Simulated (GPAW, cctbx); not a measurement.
# MgCo3C: what bonding does to one electron reflection, worked out

MgCo3C, Pm-3m (no. 221), a = 3.7836 Å, b = 3.7836 Å, c = 3.7836 Å, α = 90.00°, β = 90.00°, γ = 90.00°.

| atom | mult. | x | y | z |
| --- | --- | --- | --- | --- |
| Co1 | 3 | 0 | 1/2 | 1/2 |
| Mg1 | 1 | 0 | 0 | 0 |
| C1 | 1 | 1/2 | 1/2 | 1/2 |

The structure was built from the perovskite structure type, with a starting volume within about 10 % of a database entry's, and then relaxed; it need not be the stable form.

A DFT run (GPAW, PBE, 550 eV, 6×6×6 k-points, Fermi–Dirac width 0.1 eV, spin-polarised) gives the static X-ray structure factor of 010 as 18.687 e for the conventional cell; superposed free atoms give 18.300 e. **Problem.** Find the Fourier component V of the crystal potential and the two-beam extinction distance at 80 kV in both cases.

## Step 1: Geometry

The cell volume is Ω = 54.16 Å³ and d(010) = 3.7836 Å, so g = 1/d = 0.2643 Å⁻¹.

## Step 2: The nuclei

Electrons feel nuclei as well as electrons, so the nuclear charges are summed with the same phases.

Phase sums Σ exp(2πi h·x), turned so that the total is real and positive: Co +1.000, Mg -1.000, C +1.000. Then F_Z = 27 × (+1.000) + 12 × (-1.000) + 6 × (+1.000) = 21.00 e. The electron term has the same sign for this reflection.

## Step 3: Mott–Bethe

Poisson's equation, term by term, gives V = (e/4πε₀)(F_Z − F)/(πΩg²), with e/4πε₀ = 14.3996 V Å.

The prefactor is 14.3996 × 3.7836²/(π × 54.16) = 1.21143 V per electron. Free atoms: (21.00 − 18.300) × 1.21143 = 3.271 V. Crystal: (21.00 − 18.687) × 1.21143 = 2.802 V. F changes by +2.11 % and V by -14.3 %: the same 0.39 e is measured against F_Z − F = 2.7 e in place of F = 18.3 e.

## Step 4: Extinction distance

In the two-beam case ξ = 1/(λU) with U = 2γm₀eV/h², that is ξ = 150.41 V Å²/(γλV).

At 80 kV, λ = 0.04176 Å and γ = 1.1566. Free atoms: ξ = 952 Å. Crystal: ξ = 1112 Å. The thickness fringes go as sin²(πt/ξ), so the two patterns slip by a quarter of a period when t|1/ξ₁ − 1/ξ₀| = 1/4, at t ≈ 166 nm. Thermal motion, absorption and many-beam coupling, left out here, change a real pattern.

## Step 5: Answer

V(010) is 2.80 V against 3.27 V, and ξ is 1112 against 952 Å. Limits: static atoms, two beams; a ferromagnetic start is the only order tried, and the real ground state may be antiferromagnetic or insulating.

Measured cost of the runs behind these results (MgCo3C), on shared hosts:

| program | run | level | atoms | k-mesh | cutoff | hardware | wall time |
| --- | --- | --- | --- | --- | --- | --- | --- |
| GPAW | relaxation | PBE, spin-polarised | 5 | 5×5×5 | 670 eV | 4 MPI ranks of Intel Xeon Platinum 8581C at 2.30GHz (Emerald Rapids) | 30 s |
| GPAW | SCF and density | PBE, spin-polarised | 5 | 6×6×6 | 550 eV | 4 MPI ranks of Intel Xeon Platinum 8581C at 2.30GHz (Emerald Rapids) | 15 s |
| cctbx | structure factors | – | – | – | – | 1 thread of Intel Xeon Platinum 8581C at 2.30GHz (Emerald Rapids) | 0.21 s |

Each time is that of one step. Some steps read the files of earlier runs, which need not all be listed here.
